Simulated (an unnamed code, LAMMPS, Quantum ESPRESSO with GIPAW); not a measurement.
# Si7Mg3Li6O20: from melt to NMR spectrum

Which local units give which NMR lines? A small periodic model is made and every site computed. The system is a silicate glass of 36 atoms, Si7Mg3Li6O20.

### Step 1. Making the glass

A glass has no crystal structure to start from, so one is made by melting and cooling. A pair potential does this in seconds, where DFT would need days.

7 SiO2, 3 MgO and 3 Li2O are placed at random in a cube, melted at 3500 K and cooled at 20 K/ps under a pair potential with partial charges, then annealed from 600 K and put through a short minimisation. The parameters are a working set for making starting structures, not a validated force field for this composition.

glass.data reads:

```
glass

36 atoms
4 atom types

0 7.5944 xlo xhi
0 7.5944 ylo yhi
0 7.5944 zlo zhi

Masses

1 28.085 # Si
2 24.305 # Mg
3 6.940 # Li
4 15.999 # O

Atoms # charge

1 1 2.4000 3.6952 6.4368 7.3826
2 1 2.4000 6.5249 0.8095 6.8745
3 1 2.4000 2.9053 4.7583 0.8005
4 1 2.4000 6.9623 5.9659 2.1412
5 1 2.4000 5.7682 1.5968 1.0598
6 1 2.4000 3.8723 2.5794 6.3731
7 1 2.4000 0.7300 3.4078 6.3196
8 2 1.2000 4.0896 0.4834 5.9207
9 2 1.2000 3.9084 5.6643 5.1750
10 2 1.2000 4.9031 3.7847 2.7139
11 3 0.6000 2.0640 7.3848 2.8258
12 3 0.6000 7.2801 3.5080 1.6429
13 3 0.6000 1.6615 4.9965 2.6478
14 3 0.6000 5.1788 6.7237 1.0526
15 3 0.6000 7.5478 4.8588 0.0844
16 3 0.6000 0.9280 1.9826 2.6822
17 4 -1.2000 1.5803 1.7007 7.5907
18 4 -1.2000 5.6812 1.6783 4.4316
19 4 -1.2000 0.7749 6.9251 0.1699
20 4 -1.2000 1.8127 7.1921 5.1255
21 4 -1.2000 6.2530 3.8440 5.9626
22 4 -1.2000 3.3721 1.2831 3.4989
23 4 -1.2000 7.2002 2.6701 7.4775
24 4 -1.2000 3.1048 0.9507 1.2067
[... 9 lines left out ...]
34 4 -1.2000 2.0820 4.9886 5.9851
35 4 -1.2000 5.7559 4.1174 0.3721
36 4 -1.2000 1.0141 0.9528 4.1481
```

in.glass reads:

```
units metal
atom_style charge
boundary p p p
read_data glass.data
pair_style hybrid/overlay coul/dsf 0.25 8.0 pedone 5.5
pair_coeff * * coul/dsf
pair_coeff 1 1 pedone 0 1 1 20 # Si-Si
pair_coeff 1 2 pedone 0 1 1 20 # Si-Mg
pair_coeff 1 3 pedone 0 1 1 20 # Si-Li
pair_coeff 1 4 pedone 0.340554 2.0067 2.1 1 # Si-O
pair_coeff 2 2 pedone 0 1 1 20 # Mg-Mg
pair_coeff 2 3 pedone 0 1 1 20 # Mg-Li
pair_coeff 2 4 pedone 0.038908 2.281 2.586153 5 # Mg-O
pair_coeff 3 3 pedone 0 1 1 20 # Li-Li
pair_coeff 3 4 pedone 0.001114 3.429506 2.68136 1 # Li-O
pair_coeff 4 4 pedone 0.042395 1.379316 3.618701 22 # O-O
neigh_modify every 1 delay 0 check yes one 4000
minimize 1e-6 1e-6 300 3000
reset_timestep 0
timestep 0.001
velocity all create 3500 266 mom yes rot yes
thermo_style custom step temp pe press vol density
thermo 5000
fix 1 all nvt temp 3500 3500 0.1
run 20000
unfix 1
timestep 0.002
thermo 6666
dump 1 all custom 16000 quench.dump id type xs ys zs
dump_modify 1 sort id
fix 2 all nvt temp 3500 300 0.1
run 80000
unfix 2
undump 1
thermo 2500
fix 3 all npt temp 600 300 0.1 iso 1.0 1.0 1.0
run 15000
unfix 3
fix 4 all box/relax iso 0.0
minimize 1e-10 1e-8 2000 20000
write_dump all custom final.dump id type xs ys zs modify sort id
```

Command:

```
$ lmp -in in.glass -log none -nocite
```

Numbers of over 12 decimals in the logs are rounded to 6 here.

Output:

```text
LAMMPS
  orthogonal box = (0 0 0) to (7.5944 7.5944 7.5944)
  36 atoms
   Step          Temp          E_pair         E_mol          TotEng         Press
         0   0             -196.0811       0             -196.0811       260466.79
        71   0             -454.30742      0             -454.30742     -19104.943
71 steps with 36 atoms
Minimization stats:
  Stopping criterion = linesearch alpha is zero
  Energy initial, next-to-last, final =
     -196.081104713357  -454.307420667839  -454.307420667839
   Step          Temp          PotEng         Press          Volume        Density
         0   3500          -454.30742      19508.579      438.00635      2.3926958
      5000   3784.9552     -433.94132      52527.987      438.00635      2.3926958
     10000   3037.1847     -439.51362      30831.016      438.00635      2.3926958
     15000   4473.7235     -438.11422      62754.978      438.00635      2.3926958
     20000   3011.3123     -436.86922      26917.931      438.00635      2.3926958
20000 steps with 36 atoms
   Step          Temp          PotEng         Press          Volume        Density
     20000   3011.3123     -436.86922      26917.931      438.00635      2.3926958
     26664   4155.1523     -442.03758      6688.0119      438.00635      2.3926958
     33330   3331.9768     -440.89602      27160.116      438.00635      2.3926958
     39996   2329.1713     -445.6306       742.93846      438.00635      2.3926958
     46662   2941.133      -444.50604      60790.964      438.00635      2.3926958
     53328   2764.1399     -446.67309      37398.168      438.00635      2.3926958
     59994   2072.9547     -449.48753     -13001.685      438.00635      2.3926958
     66660   1943.6768     -449.28178      19531.185      438.00635      2.3926958
     73326   1541.3089     -452.11765     -24066.807      438.00635      2.3926958
     79992   1341.7809     -454.49887     -17356.259      438.00635      2.3926958
     86658   1025.4239     -456.77502      906.73721      438.00635      2.3926958
     93324   552.41463     -457.70496     -17336.533      438.00635      2.3926958
     99990   257.92522     -458.72286     -32757.56       438.00635      2.3926958
    100000   297.34682     -459.00695     -26923.745      438.00635      2.3926958
80000 steps with 36 atoms
   Step          Temp          PotEng         Press          Volume        Density
    100000   297.34682     -459.00695     -26923.745      438.00635      2.3926958
    102500   426.27746     -458.82756     -1433.933       414.60039      2.5277736
    105000   483.63043     -458.10542      10301.993      419.56367      2.497871
    107500   477.37227     -459.11316     -6602.0128      410.25703      2.554535
    110000   334.42014     -459.18534      11016.237      406.32448      2.5792587
    112500   364.78138     -459.12258      8211.3398      417.95787      2.5074678
    115000   275.98292     -459.34822      14106.164      407.21258      2.5736335
15000 steps with 36 atoms
WARNING: Energy due to 1 extra global DOFs will be included in minimizer energies
   Step          Temp          PotEng         Press          Volume        Density
    115000   275.98292     -459.34822      14106.164      407.21258      2.5736335
    115015   275.98292     -459.3535       12275.823      407.65546      2.5708375
15 steps with 36 atoms
Minimization stats:
  Stopping criterion = energy tolerance
  Energy initial, next-to-last, final =
     -459.348220278436  -459.353500218125  -459.353500240555
```

### Step 2. Relaxing the model

NMR parameters follow bond lengths and angles closely, so the start is relaxed by DFT first. Cell and atoms are free.

This step: DFT, PBEsol, plane waves, PAW, scalar-relativistic, relaxation; PAW set soft_1 (unnamed code).

input.yaml reads:

```yaml
crystal:
  lattice:
    - [7.4147712133, 0.0, 0.0]
    - [0.0, 7.4147712133, 0.0]
    - [0.0, 0.0, 7.4147712133]
  atoms:
    - { symbol: Si, position: [0.989201, 0.460988, 0.659157] }
    - { symbol: Si, position: [0.891385, 0.990339, 0.966435] }
    - { symbol: Si, position: [0.962876, 0.051262, 0.555935] }
    - { symbol: Si, position: [0.28515, 0.566785, 0.373454] }
    - { symbol: Si, position: [0.382649, 0.115912, 0.64569] }
    - { symbol: Si, position: [0.805033, 0.406876, 0.013476] }
    - { symbol: Si, position: [0.257665, 0.872682, 0.11974] }
    - { symbol: Mg, position: [0.316329, 0.469719, 0.953261] }
    - { symbol: Mg, position: [0.86303, 0.728179, 0.287114] }
    - { symbol: Mg, position: [0.677262, 0.415152, 0.431278] }
    - { symbol: Li, position: [0.643696, 0.766351, 0.620868] }
    - { symbol: Li, position: [0.282298, 0.190731, 0.302456] }
    - { symbol: Li, position: [0.315289, 0.727643, 0.68663] }
    - { symbol: Li, position: [0.581652, 0.749667, 0.913142] }
    - { symbol: Li, position: [0.524559, 0.136003, 0.97919] }
    - { symbol: Li, position: [0.626236, 0.028078, 0.325041] }
    - { symbol: O, position: [0.845385, 0.604561, 0.582327] }
    - { symbol: O, position: [0.931469, 0.271892, 0.575565] }
    - { symbol: O, position: [0.192658, 0.059443, 0.539529] }
    - { symbol: O, position: [0.784237, 0.180661, 0.002868] }
    - { symbol: O, position: [0.787241, 0.816587, 0.036691] }
    - { symbol: O, position: [0.196155, 0.74612, 0.287564] }
    - { symbol: O, position: [0.628582, 0.476891, 0.924929] }
    - { symbol: O, position: [0.280974, 0.420265, 0.215632] }
    - { symbol: O, position: [0.42265, 0.993574, 0.170862] }
    - { symbol: O, position: [0.867107, 0.96454, 0.397817] }
    - { symbol: O, position: [0.16347, 0.528735, 0.558294] }
    - { symbol: O, position: [0.515554, 0.219704, 0.494361] }
    - { symbol: O, position: [0.940823, 0.972918, 0.756842] }
    - { symbol: O, position: [0.484021, 0.616971, 0.427746] }
    - { symbol: O, position: [0.333941, 0.244317, 0.803608] }
    - { symbol: O, position: [0.487777, 0.947909, 0.720693] }
    - { symbol: O, position: [0.307927, 0.733968, 0.96844] }
    - { symbol: O, position: [0.828447, 0.461799, 0.213681] }
    - { symbol: O, position: [0.97401, 0.449893, 0.873706] }
    - { symbol: O, position: [0.085387, 0.990597, 0.066944] }
  symmetry: { detect: false }
kpoints:
  mp_grid: { grid: [2, 2, 2] }
scf:
  occupations: { method: fermi_dirac, width: 0.05 }
hamiltonian:
  xc: pbesol
  pseudopotentials: { kind: paw, paw: { folder: soft_1 }, xc_functional: pbe }
output:
  forces: true
  stress: true
relax:
  f_tol: 0.04
  max_steps: 160
  escape_saddle: false
  cell: { stress_tol: 0.4, fix: [] }
```

Command:

```
$ dft run input.yaml --threads 4 --pin off --max-ram 14336MiB --backend cpu --events-out ev --progress --plain --runs-dir out
```

Output:

```text
Engine: dft, x86_64-unknown-linux-gnu
Pseudopotentials: kind: paw
Pseudopotential: Si, paw, valence charge 4, recommended cutoff 420 eV (normal), soft_1/Si.paw
Pseudopotential: Mg, paw, valence charge 10, recommended cutoff 420 eV (normal), soft_1/Mg.paw
Pseudopotential: Li, paw, valence charge 3, recommended cutoff 420 eV (normal), soft_1/Li.paw
Pseudopotential: O, paw, valence charge 6, recommended cutoff 420 eV (normal), soft_1/O.paw
Functional definition: PBEsol
  exchange = pbesol_x
  correlation = pbesol_c
Crystal: 36 atoms, lattice volume = 407.655 Å³
Basis set: ecut = 420 eV, 8025 PW (Γ), exchange–correlation on 100×100×100 points (8 copies of the dense FFT grid, shifted against one another)
Bands: 134, of which v1, the nominal top of the filled ones, is band 98 counted from 1 (97 counted from 0)
Symmetry: 1 space group operations
k-points: 8
Non-local potential: Si, projectors of the file, l = 0: 2, l = 1: 2, l = 2: 1
Non-local potential: Mg, projectors of the file, l = 0: 3, l = 1: 2, l = 2: 1
Non-local potential: Li, projectors of the file, l = 0: 3, l = 1: 2, l = 2: 1
Non-local potential: O, projectors of the file, l = 0: 2, l = 1: 2, l = 2: 1
PAW form: soft (Blöchl's): semilocal exchange-correlation on the pseudo side does not see the compensation charge
PAW frozen core: Si, regenerated for the run's functional, and the local potential with it (the file was generated under x = pbe(κ = 0.804, μ = 0.219515), c = pbe(β = 0.066725))
PAW frozen core: Mg, regenerated for the run's functional, and the local potential with it (the file was generated under x = pbe(κ = 0.804, μ = 0.219515), c = pbe(β = 0.066725))
PAW frozen core: O, regenerated for the run's functional, and the local potential with it (the file was generated under x = pbe(κ = 0.804, μ = 0.219515), c = pbe(β = 0.066725))
PAW one-centre angular grid: Si, 110 points (default); XC on 64 Gauss nodes
PAW one-centre angular grid: Mg, 110 points (default); XC on 64 Gauss nodes
PAW one-centre angular grid: Li, 110 points (default); XC on 64 Gauss nodes
PAW one-centre angular grid: O, 110 points (default); XC on 64 Gauss nodes
Initial density: superposition of atomic densities (chi_scale 0.1, normalization cell, long waves kept (reshape's long-wave potential 0.58 eV rms))
Initial wavefunctions: pseudopotential atomic-orbital guess
Functional: x = pbesol(κ = 0.804, μ = 0.123457), c = pbesol(β = 0.046)
SCF iter   1: F=—  HF=-22576.780772 eV  |F-HF|=—  |Δ(HF+E_count)|=         —  Δρ=1.02e-1  dr2=4.89e1  ethr=3.10e-3  ⟨swp⟩=6.0  Hψ=4771  notcnv=0  defer=83
preconditioner: auto → Resta (q_TF=auto, 2.415 Å⁻¹)  ε∞=3.1  [insulator: Δε(μ)=3.674 eV  Ē_g=16.241 eV  σ=0.050 eV  W_gap=1.00  n_scr=92 (ndim 8)  ℏωp=23.3 eV  f_vac=0.001  D(μ)=0.00/eV (n_scr^D=0)  ε∞_Penn≈3.1]
SCF iter   2: F=—  HF=-22564.111091 eV  |F-HF|=—  |Δ(HF+E_count)|=    1.27e1  Δρ=4.40e-2  dr2=7.78e0  ethr=3.10e-3  ⟨swp⟩=3.0  Hψ=2028  notcnv=0  defer=250
SCF iter   3: F=—  HF=-22562.317480 eV  |F-HF|=—  |Δ(HF+E_count)|=    1.79e0  Δρ=1.76e-2  dr2=1.61e0  ethr=3.10e-3  ⟨swp⟩=3.1  Hψ=1989  notcnv=0  defer=252
SCF iter   4: F=—  HF=-22561.969239 eV  |F-HF|=—  |Δ(HF+E_count)|=   3.48e-1  Δρ=3.10e-3  dr2=5.92e-2  ethr=8.23e-4  ⟨swp⟩=3.6  Hψ=1317  notcnv=0  defer=252
SCF iter   5: F=—  HF=-22561.977329 eV  |F-HF|=—  |Δ(HF+E_count)|=   8.09e-3  Δρ=1.09e-3  dr2=5.98e-3  ethr=3.02e-5  ⟨swp⟩=2.8  Hψ=1801  notcnv=0  defer=247
SCF iter   6: F=—  HF=-22561.979766 eV  |F-HF|=—  |Δ(HF+E_count)|=   2.44e-3  Δρ=2.27e-4  dr2=3.56e-4  ethr=3.05e-6  ⟨swp⟩=2.0  Hψ=1312  notcnv=0  defer=247
SCF iter   7: F=—  HF=-22561.979903 eV  |F-HF|=—  |Δ(HF+E_count)|=   1.37e-4  Δρ=1.05e-4  dr2=3.60e-5  ethr=1.82e-7  ⟨swp⟩=2.0  Hψ=1537  notcnv=0  defer=247
[...]
E_band       = -1975.805068
  E_kinetic    = 4047.397883
  E_local      = -14973.353203  (includes V_loc(G=0)·N_el)
  E_nonlocal   = 1678.147381
  E_hartree    = 5369.255860
  E_xc         = -1958.700311
  E_vxc        = -2348.202114  (∫ρ·V_xc dr)
  E_paw        = -7641.639442  (= ΣΔE_a)
  E_vpaw       = -1118.325654  (= ΣTr[D̂ρ^β])
  E_aug_tail   = 0.017219  (compensation charges beyond the density's cutoff)
  E_ewald      = -9088.154874
  E_core_change = 1.103270  (= ΣΔE_core)
  E_smearing   = -0.000000  (= −TS)
  E_closure    = -0.000000  (closes the sum)
  Σ components = -22565.926219   (vs F -22565.926219, Δ=0.00e0)
--- Forces (eV/Å), atoms counted from 1 ---
  atom   1  Si     0.00120528    -0.00243571    -0.00410045
  atom   2  Si     0.00351442     0.01040539    -0.00290341
  atom   3  Si     0.00508119    -0.00159976    -0.01473914
  atom   4  Si    -0.00485245    -0.00365514     0.00809362
  atom   5  Si     0.00799968    -0.00297381    -0.00539560
  atom   6  Si    -0.00306970    -0.00800644    -0.00074037
  atom   7  Si    -0.00096444    -0.01215531    -0.00587273
  atom   8  Mg     0.00765544     0.00188867    -0.00199987
  atom   9  Mg     0.00210802     0.00216426     0.00350310
  atom  10  Mg    -0.00464353    -0.00445367     0.00069589
  atom  11  Li    -0.00032791    -0.00134886    -0.00369220
  atom  12  Li     0.00012550     0.00451317     0.00236900
  atom  13  Li     0.00468212     0.01003174    -0.00366658
  atom  14  Li    -0.01233835    -0.00741710    -0.00511871
[...]
atom  32  O      0.00177498    -0.00560332     0.00464718
  atom  33  O     -0.00608418     0.00186854     0.00362637
  atom  34  O      0.00352532     0.00264898    -0.00099972
  atom  35  O      0.00194292     0.00233693     0.00102253
  atom  36  O     -0.00225641     0.00107046     0.00383645
  max |Σ_I F_I| component: 6.10e-5 eV/Å
--- Stress (GPa, compression-positive) ---
       -0.006207       0.026603       0.106883
        0.026616       0.045842      -0.036500
        0.106881      -0.036503      -0.056388
  P = ⅓ Tr σ = -0.0056 GPa (-0.056 kbar)
--- Relaxed structure (19 steps of the walk, 17 accepted, 1 SCFs on fresh bases) ---
  F+E_penalty+E_count = -22565.92621863 eV   max|allowed force component| = 1.474e-2 eV/Å   (the final SCF, on the basis selected at the relaxed cell)
  cell:  # Å, volume = 402.8054 Å³
    - [7.379851, 0.028486, 0.186430]
    - [0.028486, 7.499674, -0.039529]
    - [0.186430, -0.039529, 7.282919]
  atoms:
    - { symbol: Si, position: [0.965274, 0.476073, 0.652260] }
    - { symbol: Si, position: [0.900156, 0.998540, 0.985068] }
    - { symbol: Si, position: [0.975477, 0.070913, 0.562796] }
    - { symbol: Si, position: [0.278277, 0.560417, 0.367670] }
    - { symbol: Si, position: [0.392956, 0.121414, 0.625104] }
    - { symbol: Si, position: [0.787693, 0.407026, 0.018446] }
    - { symbol: Si, position: [0.254506, 0.853197, 0.100847] }
    - { symbol: Mg, position: [0.331132, 0.447762, 0.958791] }
    - { symbol: Mg, position: [0.886923, 0.721357, 0.300652] }
    - { symbol: Mg, position: [0.655259, 0.428604, 0.444064] }
    - { symbol: Li, position: [0.720153, 0.839217, 0.633826] }
    - { symbol: Li, position: [0.309611, 0.169065, 0.282630] }
    - { symbol: Li, position: [0.363150, 0.737552, 0.677298] }
    - { symbol: Li, position: [0.575336, 0.729969, 1.009857] }
    - { symbol: Li, position: [0.514403, 0.091526, 0.933563] }
    - { symbol: Li, position: [0.634672, 0.026229, 0.296097] }
    - { symbol: O, position: [0.819544, 0.610246, 0.569590] }
    - { symbol: O, position: [0.902909, 0.279835, 0.570843] }
    - { symbol: O, position: [0.196128, 0.067168, 0.523009] }
    - { symbol: O, position: [0.776904, 0.181703, 0.024719] }
    - { symbol: O, position: [0.791626, 0.834051, 0.072926] }
    - { symbol: O, position: [0.165049, 0.735698, 0.280289] }
    - { symbol: O, position: [0.602883, 0.482835, 0.942967] }
    - { symbol: O, position: [0.268210, 0.402704, 0.219240] }
    - { symbol: O, position: [0.431419, 0.964416, 0.149715] }
    - { symbol: O, position: [0.856244, 0.961382, 0.423206] }
    - { symbol: O, position: [0.168007, 0.528923, 0.571732] }
    - { symbol: O, position: [0.509526, 0.211107, 0.453843] }
    - { symbol: O, position: [0.924185, 0.975433, 0.761277] }
    - { symbol: O, position: [0.473049, 0.623075, 0.430927] }
    - { symbol: O, position: [0.345645, 0.242745, 0.803444] }
    - { symbol: O, position: [0.497674, 0.946474, 0.698069] }
    - { symbol: O, position: [0.300544, 0.709279, 0.938568] }
    - { symbol: O, position: [0.820840, 0.474687, 0.224319] }
    - { symbol: O, position: [0.965741, 0.458249, 0.876325] }
    - { symbol: O, position: [0.101019, 1.008838, 0.066988] }
[key lines of the parts left out:]
SCF converged after 4 iterations
Free energy (F): -22565.926219 eV
Fermi energy:    6.019312 eV
```

Run time: 48 s. Hardware: 4 threads of AMD EPYC 9R45, shared host; peak memory 1.5 GiB; 3 min of CPU time.

Step by step:

| step | energy less that of the first step (eV) | largest force component (eV/Å) | pressure (GPa) | volume (Å³) |
| --- | --- | --- | --- | --- |
| 1 | 0.0000 | 4.4340 | 4.15 | 407.66 |
| 2 | -2.2639 | 2.8824 | 2.11 | 404.47 |
| 3 | -3.4470 | 0.8443 | -0.08 | 401.83 |
| 4 | -3.7843 | 0.9775 | 0.58 | 397.46 |
| 5 | -3.8582 | 0.2311 | -0.28 | 400.98 |
| 6 | -3.8779 | 0.1482 | 0.05 | 399.48 |
| 7 | -3.8874 | 0.1331 | 0.15 | 399.55 |
| 8 | -3.8930 | 0.0522 | -0.01 | 400.25 |
| 9 | -3.8970 | 0.0865 | -0.02 | 401.10 |
| 10 | -3.8997 | 0.0616 | -0.02 | 401.49 |
| 11 | -3.9070 | 0.1033 | 0.03 | 402.09 |
| 12 | -3.9144 | 0.1300 | -0.06 | 402.99 |
| 13 | -3.9296 | 0.2230 | -0.02 | 403.66 |
| 14 | -3.8756 | 0.4785 | 0.00 | 403.41 |
| 15 | -3.9366 | 0.2410 | 0.19 | 402.33 |
| 16 | -3.9337 | 0.2350 | -0.08 | 403.15 |
| 17 | -3.9490 | 0.0481 | -0.04 | 403.22 |
| 18 | -3.9511 | 0.0572 | 0.04 | 402.50 |
| 19 | -3.9516 | 0.0142 | 0.01 | 402.81 |
| 20* | -3.9475 | 0.0147 | -0.01 | 402.81 |

Relaxation steps marked * repeat the geometry before them on a plane-wave basis chosen anew for their cell, so energy and pressure can jump there. Relaxation steps 14, 16 were tried and not accepted.

| cell as run | before | after | change |
| --- | --- | --- | --- |
| a (Å) | 7.415 | 7.382 | -0.4 % |
| b (Å) | 7.415 | 7.500 | +1.1 % |
| c (Å) | 7.415 | 7.285 | -1.7 % |
| α (°) | 90.00 | 90.61 | +0.7 % |
| β (°) | 90.00 | 87.09 | -3.2 % |
| γ (°) | 90.00 | 89.57 | -0.5 % |
| volume (Å³/atom) | 11.32 | 11.19 | -1.2 % |

The atoms that moved most (Å, as changes of fractional coordinates times the final cell):

| atom | dx | dy | dz | length |
| --- | --- | --- | --- | --- |
| Li11 | 0.569 | 0.548 | 0.106 | 0.797 |
| Li14 | -0.029 | -0.152 | 0.704 | 0.721 |
| Li15 | -0.085 | -0.332 | -0.332 | 0.477 |
| Li13 | 0.352 | 0.076 | -0.059 | 0.365 |
| O28 | -0.052 | -0.063 | -0.296 | 0.307 |
| O21 | 0.040 | 0.130 | 0.264 | 0.297 |
| O33 | -0.061 | -0.184 | -0.218 | 0.292 |
| Li12 | 0.197 | -0.161 | -0.138 | 0.290 |

Final coordinates:

```
Si Mg Li O
1.0
     7.37985    0.02849    0.18643
     0.02849    7.49967   -0.03953
     0.18643   -0.03953    7.28292
Si Mg Li O
7 3 6 20
Direct
  0.96527 0.47607 0.65226
  0.90016 0.99854 0.98507
  0.97548 0.07091 0.56280
  0.27828 0.56042 0.36767
  0.39296 0.12141 0.62510
  0.78769 0.40703 0.01845
  0.25451 0.85320 0.10085
  0.33113 0.44776 0.95879
  0.88692 0.72136 0.30065
  0.65526 0.42860 0.44406
  0.72015 0.83922 0.63383
  0.30961 0.16906 0.28263
  0.36315 0.73755 0.67730
  0.57534 0.72997 0.00986
  0.51440 0.09153 0.93356
  0.63467 0.02623 0.29610
  0.81954 0.61025 0.56959
  0.90291 0.27983 0.57084
  0.19613 0.06717 0.52301
  0.77690 0.18170 0.02472
  0.79163 0.83405 0.07293
  0.16505 0.73570 0.28029
  0.60288 0.48284 0.94297
  0.26821 0.40270 0.21924
  0.43142 0.96442 0.14972
  0.85624 0.96138 0.42321
  0.16801 0.52892 0.57173
  0.50953 0.21111 0.45384
  0.92419 0.97543 0.76128
  0.47305 0.62308 0.43093
  0.34564 0.24275 0.80344
  0.49767 0.94647 0.69807
  0.30054 0.70928 0.93857
  0.82084 0.47469 0.22432
  0.96574 0.45825 0.87632
  0.10102 0.00884 0.06699
```

(Continued in part 2 of 3.)

[Banner, clock, file and message-heading lines were taken out of the pw.x and gipaw.x logs.]

[Logs are printed without paths, hosts, clocks, repeated set-up lines and the standing remarks that a program may print on its own settings, such as how far it seeks lower states.]

[Hosts, paths, dates, database ids (printed as entryN), source tags and the programs' standing remarks are cut or masked in the printed files.]

[Where a shifted k mesh is named, it is that of the shielding runs; field gradients and relaxations by the unnamed code can have run on the unshifted mesh.]

[This study's Quantum ESPRESSO runs used a patched development version (8.0dev).]
